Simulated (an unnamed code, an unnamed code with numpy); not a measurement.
## Ga4Sb3As (ordered alloy, x = 0.75, cubic ordering, run in its primitive cell, cell built by hand): band edges, effective masses and transport

Aim: where do the bands of Ga4Sb3As (ordered alloy, x = 0.75, cubic ordering, run in its primitive cell, cell built by hand) have their extrema, how heavy are electrons and holes, and what Seebeck coefficient follows?

Program: the unnamed code. Level of theory: DFT r2SCAN, scalar-relativistic, plane waves, PAW; PAW set soft_1. Results are calculated unless marked as measured.

This is a report of a sequence of runs, with most program output left out.

The structure was built from a prototype and need not be the compound's stable phase.

**1. Set-up**

The structure is cubic, space group P-43m (No. 215). The conventional cell has a = 5.985 Å, b = 5.985 Å, c = 5.985 Å, α = 90.00°, β = 90.00°, γ = 90.00°. Sb has 4 Ga at 2.59 Å nearest. As has 4 Ga at 2.59 Å nearest. Nearest to Ga lie 3 Sb at 2.59 Å and 1 As at 2.59 Å. Farther neighbours are not listed.

**2. A first look on a coarse mesh**

A coarse mesh with broad smearing shows cheaply whether there is a gap and how far the cell is from rest. The later settings follow from it.

The input, input.yaml:

```yaml
crystal:
  lattice:
    - [5.98525, 0.0, 0.0]
    - [0.0, 5.98525, 0.0]
    - [0.0, 0.0, 5.98525]
  atoms:
    - { symbol: Sb, position: [0.0, 0.0, 0.5] }
    - { symbol: Sb, position: [0.0, 0.5, 0.0] }
    - { symbol: Sb, position: [0.5, 0.0, 0.0] }
    - { symbol: As, position: [0.5, 0.5, 0.5] }
    - { symbol: Ga, position: [0.25, 0.25, 0.75] }
    - { symbol: Ga, position: [0.25, 0.75, 0.25] }
    - { symbol: Ga, position: [0.75, 0.25, 0.25] }
    - { symbol: Ga, position: [0.75, 0.75, 0.75] }
kpoints:
  mp_grid: { grid: [4, 4, 4] }
hamiltonian:
  xc: r2scan
  pseudopotentials: { kind: paw, paw: { folder: soft_1 } }
scf:
  occupations: { method: gaussian, width: 0.1 }
output:
  forces: true
  stress: true
  eigenvalues: true
```

On the command line:

```console
$ dft run input.yaml --threads 4 --pin off --max-ram 9216MiB --backend cpu --events-out ev --progress --plain --runs-dir out
```

Wall time 15 s (4 threads of Intel Xeon at 2.50GHz (Skylake/Cascade Lake), shared host); peak memory 1 GiB; 50 s of CPU time.

This step gave:

| Property | Result |
| --- | --- |
| free energy | -39525.1667 eV |
| energy at zero smearing | -39525.1662 eV |
| smearing term TS | 9.44e-4 eV |
| pressure | 1.407 GPa |
| energy per atom | -4940.6458 eV |
| volume per atom | 26.80 Å³/atom |
| VBM k | 0, 0, 0 |
| CBM k | -0.5, -0.5, -0.5 |
| gap on the ground-state mesh | 0.2137 eV |
| direct gap on the ground-state mesh | 0.5219 eV |

Force by atom:

```csv
atom,x (eV/Å),y (eV/Å),z (eV/Å),size
Sb1,0.000,0.000,0.000,0.000
Sb2,0.000,0.000,0.000,0.000
Sb3,0.000,0.000,0.000,0.000
As4,0.000,0.000,0.000,0.000
Ga5,0.560,0.560,-0.560,0.971
Ga6,0.560,-0.560,0.560,0.971
Ga7,-0.560,0.560,0.560,0.971
Ga8,-0.560,-0.560,-0.560,0.971
```

The cell starts compressed (1.4 GPa), and the mesh shows a gap of 0.21 eV.

**3. Relaxing the structure**

Gaps and masses hang on the geometry, which is therefore relaxed at this level first.

input.yaml, the sections that differ from step 2:

```yaml
kpoints:
  mp_grid: { grid: [6, 6, 6] }
scf:
  occupations: { method: gaussian, width: 0.01 }
output:
  forces: true
  stress: true
  eigenvalues: true
  write_density: true
  write_potential: true
  elf: true
  volumetric_format: npy
relax:
  adjacent_minimum: "off"
  f_tol: 0.005
  max_steps: 80
  cell: { stress_tol: 0.05 }
# crystal, hamiltonian: as in step 2
```

Elapsed: 2.3 min, on 4 threads; peak memory 1.2 GiB.

The steps of the relaxation:

```csv
step,energy less that of the first step (eV),largest force component (eV/Å),pressure (GPa),volume (Å³)
1,0.0000,0.5608,1.43,214.41
2,-0.0894,0.4302,-0.91,221.62
3,-0.1967,0.0225,-0.18,218.78
4,-0.1975,0.0035,-0.04,218.23
5*,-0.1983,0.0035,-0.04,218.23
```

Relaxation steps marked * repeat the geometry before them on a plane-wave basis chosen anew for their cell, so energy and pressure can jump there.

Forces are held to the 24 operations that the run works with; a distortion that breaks them can't arise in this run.

```csv
"conventional cell, symmetrised",before,after,change
a (Å),5.985,6.021,+0.6 %
b (Å),5.985,6.021,+0.6 %
c (Å),5.985,6.021,+0.6 %
volume (Å³/atom),26.80,27.28,+1.8 %
```

The atoms that moved most (Å, as changes of fractional coordinates times the final cell):

```csv
atom,dx,dy,dz,length
Ga8,-0.053,-0.053,-0.053,0.092
Ga7,-0.053,0.053,0.053,0.092
Ga6,0.053,-0.053,0.053,0.092
Ga5,0.053,0.053,-0.053,0.092
```

This step gave:

```
free energy                         : -39525.3887 eV
pressure                            : -0.03851 GPa
energy per atom                     : -4940.6736 eV
volume per atom                     : 27.28 Å³/atom
gap on the ground-state mesh        : 0.1275 eV
direct gap on the ground-state mesh : 0.2943 eV
```

Electrostatic potential energy in the ac plane at fractional y = 0.500, with atoms of Sb and As within 0.2 Å of it. With pseudopotentials it is smooth inside the atoms' cores, unlike the true potential.

Values in eV, 9 rows by 16 columns, each cell a mean:
```
-30 -27 -11   5   9  11  11  11  11  11  11  10   8  -1 -21 -30
 -4   0   6   8   9  10  10  11  11  11  10  10   9   7   3  -3
 10  10  10   9   9   9   8   6   5   7   8   9   9  10  10  10
 11  11  11  10   9   4  -5  -2   0  -5  -1   8  10  11  11  11
 11  11  11  11   9   0  -6   9  11   3  -7   6  10  11  11  11
 11  11  11  10   9   6  -1  -4  -4  -4   3   8  10  10  11  11
  9   9   9   9   9   9   9   9   8   9   9   9   9   9   9   9
-14  -8   2   8   9  10  11  11  11  11  10  10   9   6  -3 -12
-31 -30 -16   4   9  11  11  11  11  11  11  10   7  -4 -26 -31
```
Columns run along a (6.0 Å; values clipped at the 3rd and 97th percentile), rows up along c (6.0 Å). Atoms in or near the plane, at fractional coordinates: Sb at (0.00, 0.00), As at (0.50, 0.50).

Valence density in the ac plane at fractional y = 0.500, with atoms of Sb and As within 0.2 Å of it. It is the smooth field of the valence electrons, not physical close to the nuclei.

Values in e/Å³, 9 rows by 16 columns, each cell a mean:
```
 7  3  1  0  0  0  0  0  0  0  0  0  0  0  2  5
 1  0  0  0  0  0  0  0  0  0  0  0  0  0  0  0
 0  0  0  0  0  0  0  0  0  0  0  0  0  0  0  0
 0  0  0  0  0  0  1  4  6  2  0  0  0  0  0  0
 0  0  0  0  0  0  2 16 25  7  1  0  0  0  0  0
 0  0  0  0  0  0  1  1  2  1  0  0  0  0  0  0
 0  0  0  0  0  0  0  0  0  0  0  0  0  0  0  0
 1  1  0  0  0  0  0  0  0  0  0  0  0  0  0  1
11  5  1  0  0  0  0  0  0  0  0  0  0  0  2  8
```
Columns run along a (6.0 Å), rows up along c (6.0 Å). Atoms in or near the plane, at fractional coordinates: Sb at (0.00, 0.00), As at (0.50, 0.50).

ELF in the ac plane at fractional y = 0.500, with atoms of Sb and As within 0.2 Å of it. It is the smooth field of the valence electrons, not physical close to the nuclei.

Ten even steps from '_' (0.01) to '@' (0.69), each cell a mean:
```
__..==####--__________..++##**--__
::==**%%##--..________..++%%##++--
++**%%%%**--..........::==##%%##**
######**==------====------++##%%##
++++====--==**##%%%%##++==--==++++
....::::==##@@@@@@@@@@%%++--::....
______::++@@@@%%**##@@@@##--..____
______::**@@@@==..::##@@%%==..____
______::**@@%%==....**@@%%==..____
______::++@@@@**====%%@@##--..____
____..::==%%@@@@%%@@@@@@**--....__
----------++%%@@@@@@@@##==--------
####**++----==++****++==--==**####
**##%%##++--::::::::::::==**%%%%##
==++##%%**--..________::==##%%**==
..::++####--__________..++##**==..
__..==**##--__________..++##++::__
```
Columns run along a (6.0 Å), rows up along c (6.0 Å). Atoms in or near the plane, at fractional coordinates: Sb at (0.00, 0.00), As at (0.50, 0.50).

**4. Tighter thresholds**

The runs that follow take small differences, which need a base closer to rest than an ordinary relaxation gives.

The input, input.yaml:

```yaml
crystal:
  lattice:
    - [6.0205757149, 0.0, 0.0]
    - [0.0, 6.0205757149, 0.0]
    - [0.0, 0.0, 6.0205757149]
  atoms:
    - { symbol: Sb, position: [0.0, 0.0, 0.5] }
    - { symbol: Sb, position: [0.0, 0.5, 0.0] }
    - { symbol: Sb, position: [0.5, 0.0, 0.0] }
    - { symbol: As, position: [0.5, 0.5, 0.5] }
    - { symbol: Ga, position: [0.2588561427, 0.2588561427, 0.7411438573] }
    - { symbol: Ga, position: [0.2588561427, 0.7411438573, 0.2588561427] }
    - { symbol: Ga, position: [0.7411438573, 0.2588561427, 0.2588561427] }
    - { symbol: Ga, position: [0.7411438573, 0.7411438573, 0.7411438573] }
kpoints:
  mp_grid: { grid: [6, 6, 6] }
hamiltonian:
  xc: r2scan
  pseudopotentials: { kind: paw, paw: { folder: soft_1 } }
scf:
  occupations: { method: gaussian, width: 0.01 }
output:
  forces: true
  stress: true
  eigenvalues: true
relax:
  adjacent_minimum: "off"
  f_tol: 0.001
  max_steps: 60
  cell: { stress_tol: 0.01 }
```

Run time: 83 s. Hardware: 4 threads; peak memory 1.1 GiB.

Little changed from the start: no atom moved by 0.005 Å and no cell edge by 0.1 %.

This step gave:

- pressure: 0.009839 GPa
- volume per atom: 27.25 Å³/atom
- gap on the ground-state mesh: 0.1283 eV
- direct gap on the ground-state mesh: 0.2986 eV

For the gap on the ground-state mesh, step 3 gave 0.127 eV; this run, with other force threshold, gives 0.128 eV.

**5. Bands over the whole zone**

A mesh of 8×8×8 points at fixed density shows where the extrema lie and feeds the interpolation.

The input, input.yaml:

```yaml
crystal:
  lattice:
    - [6.0188275064, 0.0, 0.0]
    - [0.0, 6.0188275064, 0.0]
    - [0.0, 0.0, 6.0188275064]
  atoms:
    - { symbol: Sb, position: [0.0, 0.0, 0.5] }
    - { symbol: Sb, position: [0.0, 0.5, 0.0] }
    - { symbol: Sb, position: [0.5, 0.0, 0.0] }
    - { symbol: As, position: [0.5, 0.5, 0.5] }
    - { symbol: Ga, position: [0.2589136339, 0.2589136339, 0.7410863661] }
    - { symbol: Ga, position: [0.2589136339, 0.7410863661, 0.2589136339] }
    - { symbol: Ga, position: [0.7410863661, 0.2589136339, 0.2589136339] }
    - { symbol: Ga, position: [0.7410863661, 0.7410863661, 0.7410863661] }
kpoints:
  mp_grid: { grid: [6, 6, 6] }
  band_path:
    path:
      - [[0.0, 0.0, 0.0], [0.0, 0.5, 0.0], [0.5, 0.5, 0.0], [0.0, 0.0, 0.0], [0.5, 0.5, 0.5], [0.0, 0.5, 0.0]]
      - [[0.5, 0.5, 0.5], [0.5, 0.5, 0.0]]
    npoints: 8
hamiltonian:
  xc: r2scan
  pseudopotentials: { kind: paw, paw: { folder: soft_1 } }
scf:
  occupations: { method: gaussian, width: 0.01 }
  n_extra_bands: 14
output:
  eigenvalues: true
  boltztrap: { nscf_kmesh: [8, 8, 8] }
checkpoint:
  read: start.run
  write: ck
  compress: false
  write_wavefunctions: false
  write_every: 100000
```

It took 68 s on 4 threads; peak memory 1.3 GiB; 4.4 min of CPU time.

Electronic bands along the path, in eV, zero at the Fermi level of the run; v1 is the highest filled band, c1 the lowest empty one:

```csv
point,v4,v3,v2,v1,c1,c2,c3,c4
Γ,-2.69,-0.07,-0.07,-0.07,0.23,1.20,1.20,1.20
halfway,-2.54,-2.02,-0.75,-0.75,1.12,1.87,2.02,2.25
X,-2.02,-2.02,-1.59,-1.59,1.43,1.64,2.89,3.14
halfway,-2.36,-2.31,-1.51,-1.27,2.27,2.63,2.85,3.00
M,-1.60,-1.60,-1.24,-1.01,1.96,2.17,2.58,2.58
halfway,-2.46,-2.39,-1.45,-0.37,1.53,1.91,2.35,2.35
Γ,-2.69,-0.07,-0.07,-0.07,0.23,1.20,1.20,1.20
halfway,-2.27,-2.05,-0.76,-0.76,0.99,1.92,1.92,1.97
R,-1.13,-1.13,-0.94,-0.94,0.06,0.94,0.94,0.94
halfway,-1.90,-1.70,-1.65,-1.33,1.59,2.09,2.59,2.77
X,-2.02,-2.02,-1.59,-1.59,1.43,1.64,2.89,3.14
jump to R,-1.13,-1.13,-0.94,-0.94,0.06,0.94,0.94,0.94
halfway,-1.54,-1.54,-1.19,-0.97,1.16,1.89,2.00,2.00
M,-1.60,-1.60,-1.24,-1.01,1.96,2.17,2.58,2.58
```

On this path the gap is indirect, 0.13 eV, with the valence top at Γ and the conduction bottom at R. The least direct gap is 0.30 eV.

**6. Effective masses**

The curvature is taken from levels at small steps around each extremum, in 13 directions and at two step lengths.

input.yaml, the sections that differ from step 5:

```yaml
kpoints:
  mp_grid: { grid: [6, 6, 6] }
output:
  eigenvalues: true
  eigenstates:
    kpoints:
      - [-0.5, -0.5, -0.5]
      - [-0.492336591, -0.5, -0.5]
      - [-0.5, -0.492336591, -0.5]
      - [-0.5, -0.5, -0.492336591]
      - [-0.494581151, -0.494581151, -0.5]
      - [-0.494581151, -0.505418849, -0.5]
      - [-0.494581151, -0.5, -0.494581151]
      - [-0.494581151, -0.5, -0.505418849]
      [... 151 more points cut here ...]
# crystal, hamiltonian, scf, checkpoint: as in step 5
```

Elapsed: 2.8 min, on 4 threads; peak memory 2 GiB; 11 min of CPU time.

Numbers from this step:

- gap: 0.1283 eV
- least direct gap at the extrema: 0.2986 eV

Principal masses from central differences at 0.008 and 0.03 1/Å; none where several bands meet, where no mass tensor could be fitted or where the gap at the point is too small for a parabola. Band extrema:

```csv
band,point,k1,k2,k3,valleys in the zone,degeneracy,E - E_VBM (eV),direct gap there (eV),m1 (m_e),m2 (m_e),m3 (m_e),DOS mass of one valley (m_e),conductivity mass (m_e),non-parabolicity (1/eV)
conduction,R,-0.5,-0.5,-0.5,1,1,0.1283,1.002,0.13,0.13,0.13,0.13,0.13,-
conduction,Γ,0,0,0,1,1,0.2986,0.2986,0.0212,0.0212,0.0212,0.0212,0.0212,3.4
valence,Γ,0,0,0,1,3,0,0.2986,-,-,-,-,-,-
```

Cartesian directions of the cell. Directional masses, by row:

```csv
band,point,branch from the edge,offset from the edge (eV),m along 100 (m_e),m along 010 (m_e),m along 001 (m_e),m along 110 (m_e),m along 101 (m_e),m along 011 (m_e),m along 111 (m_e)
conduction,R,1,0,0.13,0.13,0.13,0.13,0.13,0.13,0.13
conduction,Γ,1,0,0.0212,0.0212,0.0212,0.0212,0.0212,0.0212,0.0212
valence,Γ,1,0,0.279,0.279,0.279,1.84,1.84,1.84,0.644
valence,Γ,2,0,0.279,0.279,0.279,0.279,0.279,0.279,0.644
valence,Γ,3,0,0.0202,0.0202,0.0202,0.0191,0.0191,0.0191,0.0187
```

Band alignment, in eV, zero at the valence-band maximum:

```csv
,energy (eV)
conduction R,0.13
conduction Γ,0.30
valence Γ,0.00
valence Γ,0.00
valence Γ,0.00
```

The refined gap is 0.128 eV, within a few meV of the value on the ground-state mesh. The valence top is threefold here, which spin–orbit coupling would split.

**7. Transport from the interpolated bands**

The bands are interpolated by star functions and summed on a fine mesh. With rigid bands and one relaxation time τ, the Seebeck coefficient is free of τ and the conductivities scale with it.

This step: DFT r2SCAN, scalar-relativistic, plane waves, PAW; PAW set soft_1 (unnamed code with numpy post-processing).

This step gave:

```yaml
hole_density_of_states_mass_at_300_k: 0.654 m_e, all valleys
electron_density_of_states_mass_at_300_k: 0.134 m_e, all valleys; rough where light
gap_used: 0.1283 eV
```

[end of part 1 of 2]

[Launcher and loader lines and one remark on files are left out of these logs.]

[Logs are printed without paths, hosts, clocks, repeated set-up lines and the standing remarks that a program may print on its own settings, such as how far it seeks lower states.]

[Hosts, paths, dates, database ids (printed as entryN), source tags and the programs' standing remarks are cut or masked in the printed files.]
